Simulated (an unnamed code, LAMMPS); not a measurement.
# Which site? a vacancy of O in amorphous SiO1.7 (154 atoms), part 2 of 3

Aim: make a vacancy of O at several sites of amorphous SiO1.7 (154 atoms), relax each, and compare their energies.

unnamed code; Kohn-Sham DFT, PBE, PAW (set soft_2), plane waves.

The cell: 57 Si and 97 O. The quench rate of 1000 K/ps is orders of magnitude faster than experiment. The starting topology of bonds comes from the classical model. The Brillouin zone is sampled at Γ only, in a cell whose shortest periodic width is 13 Å.

So far. Step 2 (Single point at the start): The r.m.s. force at the start is 1.4 eV/Å. Step 3 (Relaxation): The relaxation was stopped at its limit after 88 steps, 53.6 eV below its start, with a largest force component of 0.29 eV/Å.

## 4. Single point at the relaxed geometry

One more single point at the end of the walk gives the fuller output and checks the residual forces.

input.yaml reads:

```yaml
crystal:
  lattice:
    - [13.3125, 0.0, 0.0]
    - [0.0, 13.3125, 0.0]
    - [0.0, 0.0, 13.3125]
  atoms:
    - { symbol: Si, position: [0.17403, 0.11908, 0.98624] }
    - { symbol: Si, position: [0.655, 0.48559, 0.23086] }
    - { symbol: Si, position: [0.2356, 0.96037, 0.12849] }
    - { symbol: Si, position: [0.78812, 0.37235, 0.52825] }
    - { symbol: Si, position: [0.67824, 0.22132, 0.67208] }
    - { symbol: Si, position: [0.78524, 0.73099, 0.31725] }
    [... 142 atom lines left out ...]
    - { symbol: O, position: [0.54375, 0.94684, 0.12252] }
    - { symbol: O, position: [0.6357, 0.78082, 0.89401] }
    - { symbol: O, position: [0.88758, 0.57488, 0.11598] }
    - { symbol: O, position: [0.25326, 0.78346, 0.48598] }
    - { symbol: O, position: [0.30352, 0.55379, 0.76385] }
    - { symbol: O, position: [0.63298, 0.84667, 0.63532] }
kpoints:
  mp_grid: { grid: [1, 1, 1] }
hamiltonian:
  xc: pbe
scf:
  occupations: { method: fermi_dirac, width: 0.05 }
output:
  forces: true
  stress: true
  populations: true
  dos:
    method: { smearing: { sigma: 0.15 } }
    de: 0.1
    projected: { site_lists: { O: [O], Si: [Si] } }
  eigenvalues: true
  write_density: true
  write_potential: true
  volumetric_format: npy
```

Command:

```bash
$ dft run input.yaml --threads 4 --pin off --max-ram 8192MiB --backend cpu --events-out ev --progress --plain --runs-dir out
```

Numbers of over 12 decimals in the logs are rounded to 6 here.

The log of the run:

```text
[...]
Crystal: 154 atoms, lattice volume = 2359.277 Å³
Basis set: ecut = 420 eV, 46297 PW (Γ), exchange–correlation on 180×180×180 points (8 copies of the dense FFT grid, shifted against one another)
Bands: 559, of which v1, the nominal top of the filled ones, is band 405 counted from 1 (404 counted from 0)
Symmetry: 1 space group operations
[...]
k-points: 1
[...]
SCF iter   1: F=—  HF=-91404.842831 eV  |F-HF|=—  |Δ(HF+E_count)|=         —  Δρ=4.68e-3  dr2=1.39e0  ethr=1.77e-3  ⟨swp⟩=6.0  Hψ=2674  notcnv=0  defer=79
[...]
SCF iter  11: F=-91404.435243 eV  HF=-91404.435243 eV  |F-HF|=2.19e-8  |Δ(HF+E_count)|=   6.61e-8  Δρ=1.22e-6  dr2=4.26e-8  ethr=1.23e-11  ⟨swp⟩=19.0  Hψ=5420  notcnv=0
SCF 1 converged in 11 iterations: F = -91404.435243 eV  dr2 = 4.26e-8
[...]
WARN: The input density's exchange-correlation potential varies sharply where the density is thin. Do not read a vacuum level from v_tot or v_xc, or from such a field of the output density. On a cell that repeats whose density bears no net charge and no dipole along the vacuum's axis use v_es (v_loc + v_h of the components); [...]
SCF converged after 11 iterations
Free energy (F): -91404.435243 eV
[...]
Internal energy: -91404.434563 eV  (E = F + TS)
E sigma→0 (E₀):  -91404.434903 eV
Entropy (-TS):   -0.000680 eV (-0.004 meV/atom)
Fermi energy:    5.249216 eV
[...]
--- Forces (eV/Å), atoms counted from 1 ---
  atom   1  Si    -0.01107127     0.02691695     0.00068251
  atom   2  Si    -0.02563781    -0.04065675    -0.01265696
  atom   3  Si    -0.00575859     0.00060506     0.00766287
  atom   4  Si    -0.01896826     0.02774018     0.03125089
  atom   5  Si     0.01584524    -0.08252681    -0.01763735
  atom   6  Si     0.00659748    -0.03958104     0.01643722
  atom   7  Si     0.01603626    -0.02687263     0.02030754
  atom   8  Si     0.00930138     0.03385834     0.04687518
  atom   9  Si    -0.02553291     0.06909605     0.02187169
  atom  10  Si     0.01228101    -0.05568218    -0.01444228
  atom  11  Si     0.06354377     0.01392738    -0.00029078
  atom  12  Si     0.02642092    -0.03525474    -0.02356421
  atom  13  Si    -0.28544557     0.09394844    -0.00250624
  atom  14  Si     0.06086169     0.00273248    -0.10060102
[...]
atom 153  O     -0.01906495    -0.01147266     0.03556723
  atom 154  O     -0.01656727     0.02207414    -0.00571045
  max |Σ_I F_I| component: 8.21e-5 eV/Å
--- Stress (GPa, compression-positive) ---
       -3.502265      -1.067185      -1.149492
       -1.067185      -0.080927      -1.430318
       -1.149492      -1.430317      -4.938948
  P = ⅓ Tr σ = -2.8407 GPa (-28.407 kbar)
--- Band table (eV) ---
[...]
--- Löwdin populations: 154 sites ---
  site symbol       q [e]
     0     Si      2.2215
     1     Si      2.5989
     2     Si      2.2436
[...]
153      O      6.7653
  spilling = 0.013965 (of n_electrons = 810.000000)
```

Elapsed: 61 s, on 4 threads of Arm Neoverse V2, shared host; peak memory 3.3 GiB; 4 min of CPU time.

The program notes that the exchange-correlation potential is rough where the density is thin.

The run gave:

```
free energy                                      : -91404.4352 eV
free energy per atom                             : -593.5353 eV/atom
SCF cycles                                       : 11
pressure                                         : -2.841 GPa
r.m.s. force component                           : 0.04253 eV/Å
longest force                                    : 0.3327 eV/Å
Fermi energy                                     : 5.249 eV
gap (highest filled to lowest empty level) : 0.7869 eV
spilling of the projection                       : 0.01396
```

Neighbours are counted within 2.16 Å (O-Si), 2.51 Å (Si-Si), the cutoffs taken from the relaxation.

Length of the force by element and coordination:

```
element  coordination  atoms  mean length of the force (eV/Å)  spread   least    most
      O           all     97                           0.0493  0.0448  0.0052   0.333
      O             1      1                             0.26       0    0.26    0.26
      O             2     94                           0.0473  0.0399  0.0052   0.333
      O             3      2                           0.0376   0.001  0.0366  0.0386
     Si           all     57                           0.0635  0.0554  0.0096   0.300
     Si             2      4                           0.0956   0.101  0.0229   0.270
     Si             3      8                           0.0796  0.0853  0.0121   0.300
     Si             4     44                           0.0542  0.0308  0.0096   0.152
     Si             5      1                            0.218       0   0.218   0.218
```

Löwdin charges by element and coordination (they lack the spilled electrons, 0.073 e an atom on average):

```
element  coordination  atoms  mean charge (e)  spread   least    most
      O           all     97           -0.767  0.0176  -0.796  -0.700
      O             1      1           -0.766       0  -0.766  -0.766
      O             2     94           -0.769  0.0152  -0.796  -0.740
      O             3      2           -0.704  0.0039  -0.708  -0.700
     Si           all     57             1.50   0.326   0.492    1.80
     Si             2      4            0.920  0.0361   0.880   0.972
     Si             3      8             1.27   0.316   0.492    1.65
     Si             4     44             1.60   0.262   0.804    1.80
     Si             5      1             1.67       0    1.67    1.67
```

States in the cell by windows of 1 eV, zero at the Fermi level; the larger projections on atomic orbitals stand beside the total:

```
from (eV)  to (eV)  total    O p  Si p  Si s
      -18      -14    0.0    0.0   0.0   0.0
      -14      -13    2.1    1.3   0.1   0.7
      -13      -12   25.3   16.1   1.1   7.1
      -12      -11   30.1   19.6   2.3   6.8
      -11      -10   30.3   20.6   3.7   4.6
      -10       -9   58.2   43.4  11.0   2.4
       -9       -8   50.2   37.7  10.2   0.9
       -8       -7   50.6   38.1   8.7   0.8
       -7       -6   94.9   81.6   8.1   0.8
       -6       -5  121.7  110.9   6.1   1.0
       -5       -4  108.4  100.2   4.0   1.5
       -4       -3   25.2   19.9   2.7   1.7
       -3       -2   14.4    5.8   4.0   3.8
       -2       -1    2.3    0.6   0.7   1.0
       -1        0    2.0    0.3   1.0   0.6
        0        1    7.1    0.9   3.0   2.0
        1        2   23.1    2.8  12.3   4.0
        2        3   31.2    3.9  14.8   5.7
        3        4   39.3    4.3  18.8   6.4
        4        5   59.7    6.6  29.2   6.9
```

Between -24 and -18 eV lie 194 more states.

The levels nearest the highest filled one (over half full), pooled over k-points and spins:

```
level less the highest filled one (eV)  occupation
                                 -2.19           2
                                 -1.94           2
                                 -1.86           2
                                 -1.64           2
                                 -1.60           2
                                     0        2.00
                                 0.787       0.001
                                  1.07           0
                                  1.23           0
                                  1.40           0
                                  1.42           0
                                  1.58           0
```

Electrostatic potential energy in the ac plane at fractional y = 0.067, with atoms of Si and O within 0.2 Å of it. With pseudopotentials it is smooth inside the atoms' cores, unlike the true potential.

Ten even steps from '0' (-39 eV) to '9' (9 eV), each cell a mean:
```
85336533678999999997678899988899999888
62016777899999999999999998754577557866
67679999999999999999999998510165215776
89999999999999999999999998743478778888
99999999999999999999999999888889999999
88888789999999999999999999999999999999
76761027999999999999999999999999999878
66662138999889999999999999999987775102
88888899987667899988778999999741023113
99999999986336422562115799998610005789
99999999997667300330002789999853247899
99999999999889877863125899999988788999
31379999999999999988754799999998888888
10169999999999999999854699999999975445
76799999999999999999877778999999874226
89999999999999999998852247668888887667
99999999999999999842453353002632478889
99999999999999999500167786324200037999
99887668999999999865799999987410158999
98875348999999999999999999999876789999
99888788999999999999999999999998999999
99998899999999999999999999999999999999
99998878778999999998778899999999999999
99998644446999999985357899999999999999
```
Columns run along a (13.3 Å; values clipped at the 3rd and 97th percentile), rows up along c (13.3 Å). Atoms in or near the plane, at fractional coordinates: Si at (0.82, 0.26), Si at (0.84, 0.60), Si at (0.54, 0.56), O at (0.50, 0.27), O at (0.94, 0.66), O at (0.14, 0.71), O at (0.41, 0.57), O at (0.04, 0.44), O at (0.70, 0.30).

Valence density in the ac plane at fractional y = 0.067, with atoms of Si and O within 0.2 Å of it. It is the smooth field of the valence electrons, not physical close to the nuclei.

Values in e/Å³, 13 rows by 16 columns, each cell a mean:
```
1.8 2.8 0.4 0.4 0.2 0.0 0.0 0.1 0.6 0.3 0.2 0.2 0.2 0.6 0.5 0.2
0.6 0.8 0.1 0.0 0.0 0.0 0.0 0.0 0.0 0.0 0.2 0.6 0.4 1.9 1.5 0.2
0.1 0.1 0.2 0.0 0.0 0.0 0.0 0.0 0.0 0.0 0.1 0.2 0.1 0.1 0.1 0.1
0.3 1.5 3.9 0.4 0.0 0.0 0.0 0.0 0.0 0.0 0.0 0.1 0.1 0.1 0.5 1.1
0.4 0.5 1.1 0.2 0.2 0.2 0.4 0.2 0.2 0.3 0.1 0.1 0.3 0.3 2.0 3.9
0.1 0.0 0.0 0.1 0.3 0.6 4.1 1.9 0.2 0.3 0.1 0.1 0.3 0.3 0.3 0.2
1.8 0.6 0.0 0.0 0.1 0.1 0.5 0.3 0.5 1.1 0.2 0.0 0.1 0.7 0.4 0.3
3.5 1.2 0.0 0.0 0.0 0.0 0.0 0.0 0.4 1.3 0.3 0.1 0.0 0.2 0.3 0.6
0.1 0.1 0.0 0.0 0.0 0.0 0.0 0.4 0.8 0.3 0.9 2.3 0.5 0.3 0.4 0.2
0.0 0.1 0.3 0.1 0.0 0.0 0.1 2.2 3.8 0.4 0.8 2.8 0.7 0.2 0.3 0.1
0.1 0.6 1.8 0.4 0.0 0.0 0.0 0.2 0.3 0.1 0.0 0.1 0.3 0.5 0.2 0.1
0.1 0.1 0.3 0.2 0.1 0.0 0.0 0.0 0.1 0.1 0.0 0.0 0.1 0.3 0.1 0.1
0.1 0.2 0.3 1.2 0.9 0.1 0.0 0.2 1.4 0.5 0.1 0.1 0.0 0.0 0.0 0.0
```
Columns run along a (13.3 Å), rows up along c (13.3 Å). Atoms in or near the plane, at fractional coordinates: Si at (0.82, 0.26), Si at (0.84, 0.60), Si at (0.54, 0.56), O at (0.50, 0.27), O at (0.94, 0.66), O at (0.14, 0.71), O at (0.41, 0.57), O at (0.04, 0.44), O at (0.70, 0.30).

The highest filled and lowest empty levels differ by 0.787 eV (at Γ alone); a semilocal functional tends to put such gaps too low. In a disordered cell it changes from sample to sample, and tail or defect levels can set it. Mean Löwdin charges: O -0.77, Si +1.50 e (they miss 1.4 % of the electrons, so they add up to more than the cell's charge). The largest share in the top eV of filled states is Si p (49 % of the projected weight), and in the lowest eV of empty states Si p (56 % of the projected weight).

(Continued in part 3 of 3.)

[Logs are printed without paths, hosts, clocks, repeated set-up lines and the standing remarks that a program may print on its own settings, such as how far it seeks lower states.]

[Hosts, paths, dates, database ids (printed as entryN), source tags and the programs' standing remarks are cut or masked in the printed files.]
